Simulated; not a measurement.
# One crystal, many levels of theory: MgI2/MgI2 (1T bilayer)

Aim: the gap of MgI2/MgI2 (1T bilayer) at several levels of theory on one structure, with the time that each takes.

Main program and level: unnamed code; density functionals, hybrids and G0W0, plane waves, PAW.

## Step 1: The starting structure

The cell holds 6 atoms: 2 Mg and 4 I. Its edges and angles: a = 4.127 Å, b = 4.127 Å, c = 44.900 Å, α = 90.0°, β = 90.0°, γ = 120.0°. It derives from I2Mg1. Regions: layer 1 (MgI2), 3 atoms (1 Mg and 2 I); layer 2 (MgI2), 3 atoms (1 Mg and 2 I). Vacuum lies along c.

The structure was relaxed with PBE-D3(BJ). At the settings of the band run the largest force is still 0.09 eV/Å. The runs that relaxed it are not among those shown. Spin-orbit coupling is left out unless a step names it. The default PAW set here is soft_2. Its files were made with PBE. The Coulomb interaction is cut off across the vacuum.

## Step 2: PBE on the 6×6×1 mesh

Levels along a band path and on the mesh show where this functional puts the band edges.

This step: DFT, PBE, plane waves, PAW.

The input, input.yaml:

```yaml
crystal:
  lattice:
    - [4.1273425794, 0.0, 0.0]
    - [-2.0636712897, 3.5743835239, 0.0]
    - [0.0, 0.0, 44.9]
  atoms:
    - { symbol: Mg, position: [0.0, 0.0, 0.4164287295] }
    - { symbol: I, position: [0.3333333333, 0.6666666667, 0.4538628034] }
    - { symbol: I, position: [0.6666666667, 0.3333333333, 0.3789632776] }
    - { symbol: Mg, position: [0.0, 0.0, 0.5835712705] }
    - { symbol: I, position: [0.6666666667, 0.3333333333, 0.6210367224] }
    - { symbol: I, position: [0.3333333333, 0.6666666667, 0.5461371966] }
  periodic: [true, true, false]
kpoints:
  mp_grid: { grid: [6, 6, 1] }
  band_path:
    path:
      - [0, 0, 0]
      - [0.5, 0, 0]
      - [0.3333333333333, 0.3333333333333, 0]
      - [0, 0, 0]
    npoints: 10
hamiltonian:
  xc: pbe
scf:
  occupations: { method: fermi_dirac, width: 0.02 }
  n_extra_bands: 6
output:
  eigenvalues: true
  forces: true
  stress: true
  write_density: true
  write_potential: true
  elf: true
  volumetric_format: npy
```

Launch:

```console
dft run input.yaml --threads 4 --pin off --max-ram 17510MiB --backend cpu --events-out ev --progress --plain --runs-dir out
```

Numbers of over 12 decimals in the logs are rounded to 6 here.

What it wrote:

```text
scf.n_extra_bands = 6 over 44 filled bands (N_el = 88.0): the run solves 50 bands
Engine: dft, aarch64-unknown-linux-gnu
Pseudopotentials: kind: paw
Pseudopotential: Mg, paw, valence charge 10, recommended cutoff 420 eV (normal), Mg.paw
Pseudopotential: I, paw, valence charge 17, recommended cutoff 420 eV (normal), I.paw
Functional definition: PBE
  parameter kappa = 0.804
  parameter beta = 0.066725
  exchange = pbe_x(kappa = kappa, mu = beta*pi^2/3)
  correlation = pbe_c(beta = beta)
Crystal: 6 atoms, lattice volume = 662.396 Å³
Basis set: ecut = 420 eV, 12787 PW (Γ), exchange–correlation on 60×60×640 points (8 copies of the dense FFT grid, shifted against one another)
Bands: 50, of which v1, the nominal top of the filled ones, is band 44 counted from 1 (43 counted from 0)
Symmetry: 12 space group operations
Space group: P-6m2 (ITA 187), of the structure as read, at distance tolerance 8.7e-5 Å
k-points: 7 of 36 (time reversal used)
Non-local potential: Mg, projectors of the file, l = 0: 3, l = 1: 2, l = 2: 1
Non-local potential: I, projectors of the file, l = 0: 2, l = 1: 2, l = 2: 2, l = 3: 2
PAW form: soft (Blöchl's): semilocal exchange-correlation on the pseudo side does not see the compensation charge
PAW one-centre angular grid: Mg, 110 points (default); XC on 64 Gauss nodes
PAW one-centre angular grid: I, 590 points (default); XC on 64 Gauss nodes
Initial density: superposition of atomic densities (neutral atoms: chi_scale 0, normalization atom), corrected by the library's trained network
Initial wavefunctions: pseudopotential atomic-orbital guess
Functional: x = pbe(κ = 0.804, μ = 0.219515), c = pbe(β = 0.066725)
SCF iter   1: F=—  HF=-33905.584336 eV  |F-HF|=—  |Δ(HF+E_count)|=         —  Δρ=5.52e-4  dr2=5.57e-3  ethr=1.77e-3  ⟨swp⟩=22.7  Hψ=2417  notcnv=0
preconditioner: auto → Resta (q_TF=auto, 1.949 Å⁻¹)  ε∞=1.7  [insulator: Δε(μ)=3.506 eV  Ē_g=9.447 eV  σ=0.020 eV  W_gap=1.00  n_scr=104 (ndim 8)  ℏωp=8.2 eV  f_vac=0.684  D(μ)=0.00/eV (n_scr^D=0)  ε∞_Penn≈1.7  vacuum switching on, ρ_ref=6.5e-3 e/Å³]
SCF iter   2: F=—  HF=-33905.580813 eV  |F-HF|=—  |Δ(HF+E_count)|=   3.52e-3  Δρ=2.73e-4  dr2=6.30e-4  ethr=6.33e-6  ⟨swp⟩=4.6  Hψ=926  notcnv=0  defer=11
SCF iter   3: F=—  HF=-33905.581035 eV  |F-HF|=—  |Δ(HF+E_count)|=   2.22e-4  Δρ=1.23e-4  dr2=1.38e-4  ethr=7.16e-7  ⟨swp⟩=3.7  Hψ=653  notcnv=0  defer=11
SCF iter   4: F=—  HF=-33905.581189 eV  |F-HF|=—  |Δ(HF+E_count)|=   1.54e-4  Δρ=4.36e-5  dr2=5.06e-5  ethr=1.57e-7  ⟨swp⟩=3.3  Hψ=568  notcnv=0  defer=11
SCF iter   5: F=—  HF=-33905.581255 eV  |F-HF|=—  |Δ(HF+E_count)|=   6.66e-5  Δρ=1.65e-5  dr2=1.95e-6  ethr=5.75e-8  ⟨swp⟩=2.7  Hψ=469  notcnv=0  defer=11
SCF iter   6: F=-33905.581259 eV  HF=-33905.581259 eV  |F-HF|=5.21e-7  |Δ(HF+E_count)|=   3.53e-6  Δρ=2.90e-6  dr2=5.47e-8  ethr=1.14e-10  ⟨swp⟩=25.7  Hψ=3557  notcnv=0
SCF 1 converged in 6 iterations: F = -33905.581259 eV  dr2 = 5.47e-8
[...]
NSCF: frozen V_eff on 31 k-points
WARN: The input density's exchange-correlation potential varies sharply where the density is thin. Do not read a vacuum level from v_tot or v_xc, or from such a field of the output density. On a cell that repeats whose density bears no net charge and no dipole along the vacuum's axis use v_es (v_loc + v_h of the components); under efield.dipole_correction with no amplitude use v_es + v_field, which holds any external [...]
SCF converged after 6 iterations
Free energy (F): -33905.581259 eV
Harris-Foulkes:  -33905.581259 eV  (|F-HF|=5.21e-7)
Internal energy: -33905.581259 eV  (E = F + TS)
E sigma→0 (E₀):  -33905.581259 eV
Fermi energy:    -4.566605 eV
--- Per-component energies (eV) ---
  E_band       = -3232.249216
  E_kinetic    = 907.985131
  E_local      = -323167.064668  (includes V_loc(G=0)·N_el)
  E_nonlocal   = -171.195210
  E_hartree    = 160757.560636
  E_xc         = -570.462049
  E_vxc        = -589.522076  (∫ρ·V_xc dr)
  E_paw        = -19852.630815  (= ΣΔE_a)
  E_vpaw       = -1727.578134  (= ΣTr[D̂ρ^β])
  E_aug_tail   = -0.000071  (compensation charges beyond the density's cutoff)
  E_ewald      = 148190.225786
  E_smearing   = -0.000000  (= −TS)
  E_closure    = -0.000000  (closes the sum)
  Σ components = -33905.581259   (vs F -33905.581259, Δ=0.00e0)
--- Forces (eV/Å), atoms counted from 1 ---
  atom   1  Mg     0.00000000     0.00000000    -0.01789231
  atom   2  I      0.00000000     0.00000000     0.01398031
  atom   3  I     -0.00000000    -0.00000000    -0.09281540
  atom   4  Mg    -0.00000000     0.00000000     0.01789231
  atom   5  I     -0.00000000    -0.00000000     0.09281540
  atom   6  I     -0.00000000     0.00000000    -0.01398031
  max |Σ_I F_I| component: 2.43e-17 eV/Å
--- 2D stress c σ (N/m, compression-positive) ---
        1.824803       0.000000       0.000000
        0.000000       1.824803       0.000000
        0.000000       0.000000       0.000000
  P = ½ c Tr σ = 1.8248 N/m
--- Band table (eV; the first three rows and the last of 7) ---
  k-point 0: bands = [... 40 lower, -6.3600, -6.3600, -6.3265, -6.3265, -2.3752, -1.9879 (-1.9879°), -1.4325 (-1.4325°), -1.3437 (-1.3437°), ... 2 higher]
  k-point 1: bands = [... 40 lower, -6.8980, -6.7168, -6.4573, -6.4191, -1.6746, -1.4574 (-1.4574°), -0.8951 (-0.8951°), -0.7010 (-0.7011°), ... 2 higher]
  k-point 2: bands = [... 40 lower, -7.1577, -6.7701, -6.7163, -6.6735, -2.3228, -2.1833, -1.0221, -0.6789 (-0.6789°), ... 2 higher]
  k-point 6: bands = [... 40 lower, -7.4390, -7.1954, -7.1440, -6.9081, -2.0621, -1.7986, -0.3062, -0.1533, ... 2 higher]
  ° read free of the cell's end (the report's vacuum.weakly_bound_levels)
```

Run time: 22 s. Hardware: 4 threads of Arm Neoverse V1, shared host; peak memory 1.5 GiB.

Reading the cycles: dr2 is the Hartree energy of the density residual (eV), the measure of convergence; HF is the Harris–Foulkes estimate of the energy, which meets the free energy F at convergence.

This step gave:

| Property | Result |
| --- | --- |
| filled bands | 44 |
| gap | 3.524 eV |
| valence top at | Γ |
| conduction bottom at | M |
| least direct gap | 3.951 eV |
| cell height | 44.90 Å |
| thickness between outer atoms | 10.87 Å |
| ionisation potential (top face) | 6.327 eV |
| electron affinity (top face) | 2.803 eV |

Over mesh and path the gap is 3.524 eV, from k = Γ to k = (0.500, 0.000, 0.000). The least direct gap found is 3.951 eV, at k = Γ. The program's warnings for this run: xc potential rough in thin density.

## Step 3: PBE+SOC on the 6×6×1 mesh

This run has two-component orbitals with spin-orbit coupling.

This step: DFT, PBE with spin-orbit coupling, plane waves, PAW.

input.yaml, the sections that differ from step 2:

```yaml
kpoints:
  mp_grid: { grid: [6, 6, 1] }
  band_path:
    path: [[0.0, 0.0, 0.0], [0.5, 0.0, 0.0], [0.3333333333, 0.3333333333, 0.0]]
    npoints: 1
scf:
  occupations: { method: fixed }
  n_extra_bands: 12
magnetization:
  noncollinear: true
  spin_orbit: true
output:
  eigenvalues: true
  forces: true
  stress: true
# crystal, hamiltonian: as in step 2
```

What it wrote:

```text
[...]
non-collinear run that drives no moment, with spin-orbit: no starting moment large enough to seed its density (crystal.atoms[].spin), no starting occupations that ask for one, no magnetisation constraint and no magnetic field, so the semilocal B_xc is pinned to zero
Crystal: 6 atoms, lattice volume = 662.396 Å³
Basis set: ecut = 420 eV, 12787 PW (Γ), exchange–correlation on 60×60×640 points (8 copies of the dense FFT grid, shifted against one another)
Bands: 100, of which v1, the nominal top of the filled ones, is band 88 counted from 1 (87 counted from 0)
Symmetry: 12 space group operations + 12 with time reversal
[...]
k-points: 7 of 36 (time reversal used)
Projection manifold: j_resolved (fully-relativistic pseudo-atomic orbitals)
[...]
iter 1 solved again at ethr=1.24e-3 eV; its pass at ethr=3.10e-3 eV (dr2=1.09e0 eV) is discarded
[...]
atom   5  I      0.00000000    -0.00000000     0.10444887
  atom   6  I     -0.00000000     0.00000000    -0.02570235
  max |Σ_I F_I| component: 1.39e-17 eV/Å
--- 2D stress c σ (N/m, compression-positive) ---
        1.917321       0.000000       0.000000
       -0.000000       1.917321       0.000000
        0.000000       0.000000       0.000000
  P = ½ c Tr σ = 1.9173 N/m
--- Band table (eV; the first three rows and the last of 7) ---
  k-point 0: bands = [... 84 lower, -5.9962, -5.9962, -5.9605, -5.9605, -2.3631, -2.3631, -1.9749 (-1.9749°), -1.9749 (-1.9749°), ... 8 higher]
  k-point 1: bands = [... 84 lower, -6.2785, -6.2785, -6.2302, -6.2302, -1.6641 (-1.6640°), -1.6641 (-1.6640°), -1.4498 (-1.4498°), -1.4498 (-1.4498°), ... 8 higher]
  k-point 2: bands = [... 84 lower, -6.5247, -6.5247, -6.4194, -6.4194, -2.3129, -2.3129, -2.1738, -2.1738, ... 8 higher]
  k-point 6: bands = [... 84 lower, -7.0688, -7.0108, -6.9249, -6.7967, -2.0668, -2.0521, -1.8054, -1.7910, ... 8 higher]
  ° read free of the cell's end (the report's vacuum.weakly_bound_levels)
[key lines of the parts left out:]
SCF converged after 9 iterations
Magnetization: |M| = 0.0000 μB,  M = (+0.0000, +0.0000, +0.0000) μB
Free energy (F): -33917.802820 eV
Fermi energy:    -5.960502 eV
```

Wall time 89 s (4 threads); peak memory 4.2 GiB.

Numbers from this step:

* gap: 3.168 eV
* valence top at: Γ
* conduction bottom at: M
* least direct gap: 3.597 eV
* cell height: 44.90 Å
* thickness between outer atoms: 10.87 Å
* ionisation potential (top face): 5.960 eV
* electron affinity (top face): 2.792 eV

Over mesh and listed points the gap is 3.168 eV, from k = Γ to k = (0.500, 0.000, 0.000). The least direct gap found is 3.597 eV, at k = Γ. PBE+SOC against PBE: 3.168 − 3.524 = −0.356 eV, with the same mesh, set of files (read in its fully relativistic form for the spin-orbit run) and cutoff, and both edges at the same k points. The spin-orbit run sees mesh and listed points alone, so its gap is an upper bound: the coupling can move an edge off these points, the more so as this crystal has no centre of inversion, and the change over the zone, its sign included where it is small, is not known.

## Step 4: HSE06 on the 3×3×1 mesh

HSE06 mixes in a quarter of exact exchange at short range.

This step: DFT, HSE06, plane waves, PAW.

input.yaml: that of step 3 with these lines changed.

```diff
@@ -14,3 +14,3 @@
 kpoints:
-  mp_grid: { grid: [6, 6, 1] }
+  mp_grid: { grid: [3, 3, 1] }
   band_path:
@@ -19,12 +19,7 @@
 hamiltonian:
-  xc: pbe
+  xc: hse06
 scf:
   occupations: { method: fixed }
-  n_extra_bands: 12
-magnetization:
-  noncollinear: true
-  spin_orbit: true
+  n_extra_bands: 6
 output:
   eigenvalues: true
-  forces: true
-  stress: true
```

What it wrote:

```text
[...]
davidson cushion auto → on  (no smearing: the cushion is to keep the highest requested band from converging to the state above it; pin scf.eigensolver.cushion to override)
Crystal: 6 atoms, lattice volume = 662.396 Å³
Basis set: ecut = 420 eV, 12787 PW (Γ)
Bands: 50, of which v1, the nominal top of the filled ones, is band 44 counted from 1 (43 counted from 0)
[... 1 set-up line as in the run before ...]
[...]
k-points: 3 of 9 (time reversal used)
[...]
Internal energy: -33925.138923 eV  (E = F + TS)
E sigma→0 (E₀):  -33925.138923 eV
Fermi energy:    -6.980810 eV
[...]
--- Band table (eV) ---
  k-point 0: bands = [... 40 lower, -7.0169, -7.0169, -6.9808, -6.9808, -1.9952, -1.5903, -1.0829, -0.9851, ... 2 higher]
  k-point 1: bands = [... 40 lower, -7.8581, -7.4422, -7.3951, -7.3496, -1.9955, -1.8432, -0.7156, -0.3541, ... 2 higher]
  k-point 2: bands = [... 40 lower, -8.1601, -7.8990, -7.8463, -7.5888, -1.7303, -1.4357, 0.0184, 0.2044, ... 2 higher]
  the weakly bound empty levels are not read free of the cell's end (exact_exchange)
[key lines of the parts left out:]
Free energy (F): -33925.138923 eV
```

Elapsed: 2 min, on 4 threads; peak memory 5.2 GiB; 7.7 min of CPU time.

Numbers from this step:

- gap: 4.476 eV
- valence top at: Γ
- conduction bottom at: M
- least direct gap: 4.984 eV
- ionisation potential (top face): 6.981 eV
- electron affinity (top face): 2.505 eV
- exact-exchange fraction: 0.25

Over mesh and listed points the gap is 4.476 eV, from k = Γ to k = (0.500, 0.000, 0.000). The least direct gap found is 4.984 eV, at k = (0.500, 0.000, 0.000). On the 3×3×1 mesh alone the same run gives 4.985 eV, so that mesh misses an edge of HSE06: 4.985 − 4.476 = +0.509 eV. HSE06 against PBE: 4.476 − 3.524 = +0.952 eV. The runs also differ in mesh (6×6×1 and 3×3×1), so how much of this comes from the functional alone is not known.

## Step 5: G0W0@PBE, 3×3×1 mesh, 976 empty bands, screening to 75 eV

G0W0 replaces the xc potential by a self-energy built once from the orbitals of the start. Levels are corrected in the window of bands that the input names, at points of the mesh.

This step: G0W0 on PBE, plane waves, PAW.

input.yaml: that of step 4 with these lines changed.

```diff
@@ -15,11 +15,12 @@
   mp_grid: { grid: [3, 3, 1] }
-  band_path:
-    path: [[0.0, 0.0, 0.0], [0.5, 0.0, 0.0], [0.3333333333, 0.3333333333, 0.0]]
-    npoints: 1
 hamiltonian:
-  xc: hse06
+  xc: pbe
 scf:
   occupations: { method: fixed }
-  n_extra_bands: 6
-output:
-  eigenvalues: true
+  convergence: { dr2_threshold: 1.0e-10 }
+gw:
+  n_empty_bands: 976
+  ecut_chi: 75.0
+  qp_bands: [v2, c2]
+  qp_kpoints: band_edges
+  screening: { model: contour_deformation }
```

What it wrote:

```text
[...]
Crystal: 6 atoms, lattice volume = 662.396 Å³
Basis set: ecut = 420 eV, 12787 PW (Γ)
Bands: 53, of which v1, the nominal top of the filled ones, is band 44 counted from 1 (43 counted from 0)
[... 1 set-up line as in the run before ...]
[...]
k-points: 3 of 9 (time reversal used)
[...]
1    45     -2.3107    -6.2779    -3.4316   -10.4130  0.8074    -1.6005    -1.6071  root
     1    46     -2.1706    -6.3845    -3.5017   -10.6313  0.8051    -1.4178    -1.4255  root
     2    43     -7.1125   -17.0109     1.8322   -13.9895  0.7817    -8.3267    -8.3016  root
     2    44     -6.8762   -17.1687     1.7578   -14.3125  0.7851    -7.9941    -7.9745  root
     2    45     -2.0515    -6.6012    -3.3508   -10.6491  0.8072    -1.3478    -1.3543  root
     2    46     -1.7869    -7.1485    -3.4558   -11.3956  0.8025    -0.9866    -0.9955  root
[key lines of the parts left out:]
SCF converged after 10 iterations
Free energy (F): -33905.293042 eV
Fermi energy:    -6.294357 eV
```

Run time: 13 min. Hardware: 4 threads; peak memory 13 GiB.

This step gave:

```
bands summed                                    : 1020
plane waves in the screening matrix             : 933
G0W0 gap over the corrected points              : 5.709 eV
k of the valence top                            : 0, 0, 0
k of the conduction bottom                      : 0, 0, 0
starting gap on the mesh                        : 3.938 eV
Z at the valence top                            : 0.7867
Z at the conduction bottom                      : 0.8197
least direct G0W0 gap over the corrected points : 5.709 eV
```

Over all 3 irreducible mesh points the G0W0 gap is 5.709 eV, direct, at k = Γ. The PBE gap of this run on the mesh is 3.938 eV. The two states that bound the G0W0 gap lie that far apart at the start, so the correction of the gap is 5.709 − 3.938 = +1.771 eV.

## Step 6: Gap and time by level

Each gap is the least one over the points named; times are wall times on shared hosts, not benchmarks. A G0W0 time includes the run's own self-consistent start. Runs with listed points see these and the mesh alone, so an edge that moves elsewhere is missed. Rows marked * are further runs, not shown as steps, whose inputs differ from the G0W0 step on the same start in the columns given; solver thresholds can differ too.

```tsv
level	mesh	files, cutoff	bands summed, screening	points	gap (eV)	valence top	conduction bottom	least direct gap (eV)	time
PBE	6×6×1	soft_2 PAW, 420 eV	-	mesh and path	3.524	Γ	(0.500, 0.000, 0.000)	3.951	22 s
PBE+SOC	6×6×1	soft_2 PAW, 420 eV	-	mesh and listed points	3.168	Γ	(0.500, 0.000, 0.000)	3.597	89 s
HSE06	3×3×1	soft_2 PAW, 420 eV	-	mesh and listed points	4.476	Γ	(0.500, 0.000, 0.000)	4.984	2 min
G0W0@PBE*	3×3×1	soft_2 PAW, 420 eV	438, 41 eV	all 3 irreducible mesh points	5.509	Γ	Γ	5.509	2.2 min
G0W0@PBE	3×3×1	soft_2 PAW, 420 eV	1020, 75 eV	all 3 irreducible mesh points	5.709	Γ	Γ	5.709	13 min
```

## Step 7: Outcome

- PBE, over mesh and path: 3.524 eV
- PBE+SOC, over mesh and listed points: 3.168 eV
- HSE06, over mesh and listed points: 4.476 eV
- G0W0@PBE (1020 bands, 3×3×1), over all 3 irreducible mesh points: 5.709 eV
- known limits: finite bands, screening cutoff and k mesh; no spin-orbit coupling in G0W0

**Reading.** The rows run from 3.168 eV (PBE+SOC) to 5.709 eV (G0W0@PBE (1020 bands, 3×3×1)). They differ in mesh, bands and screening cutoff of G0W0 and the points over which the gap was sought as well as in level, so only pairs that share these are like for like. PBE+SOC against PBE: 3.168 − 3.524 = −0.356 eV, with the same mesh, set of files (read in its fully relativistic form for the spin-orbit run) and cutoff, and both edges at the same k points. The spin-orbit run sees mesh and listed points alone, so its gap is an upper bound: the coupling can move an edge off these points, the more so as this crystal has no centre of inversion, and the change over the zone, its sign included where it is small, is not known. G0W0@PBE (1020 bands, 3×3×1) moves the gap of its own start on the mesh by 5.709 − 3.938 = +1.771 eV, between the same two levels. Over mesh and path, PBE puts the conduction bottom at k = (0.500, 0.000, 0.000), where no G0W0 correction was computed. The G0W0 gap over the whole zone is therefore not known from this run; at its settings it can only be equal to or under the 5.709 eV found, and no correction is carried over from another point. For the start itself the gap is 3.524 eV over mesh and path and 3.938 eV on the mesh of the G0W0 run, in runs that differ in mesh (6×6×1 and 3×3×1). What spin-orbit coupling does to the G0W0 levels was not computed, so no sum with the G0W0 gap is formed. For G0W0@PBE: from 438 bands and 41 eV to 1020 bands and 75 eV the gap moves by 5.709 − 5.509 = +0.200 eV; bands and screening cutoff rise together, so their parts are not told apart. Two runs can't test a law of convergence, so the limit is not known. The G0W0 runs are scalar-relativistic. No pair of G0W0 runs that differ in the mesh alone is shown (3×3×1 is a supercell whose nearest images lie 12 Å apart), so the error from the mesh is not known here. G0W0 is shown with one set of atomic data (soft_2 PAW), so the error from the files is not known here.

[Paths, hosts, dates, memory and timing lines, banners, echoed tables and standing remarks are left out of the program output.]

[Logs are printed without paths, hosts, clocks, repeated set-up lines and the standing remarks that a program may print on its own settings, such as how far it seeks lower states.]

[Runs of the session that timed out or met a known fault of the program may be left out.]

[Cells called generated may have been cut or substituted from an entry of the Crystallography Open Database or the Materials Project.]

[Hosts, paths, dates, database ids (printed as entryN), source tags and the programs' standing remarks are cut or masked in the printed files.]
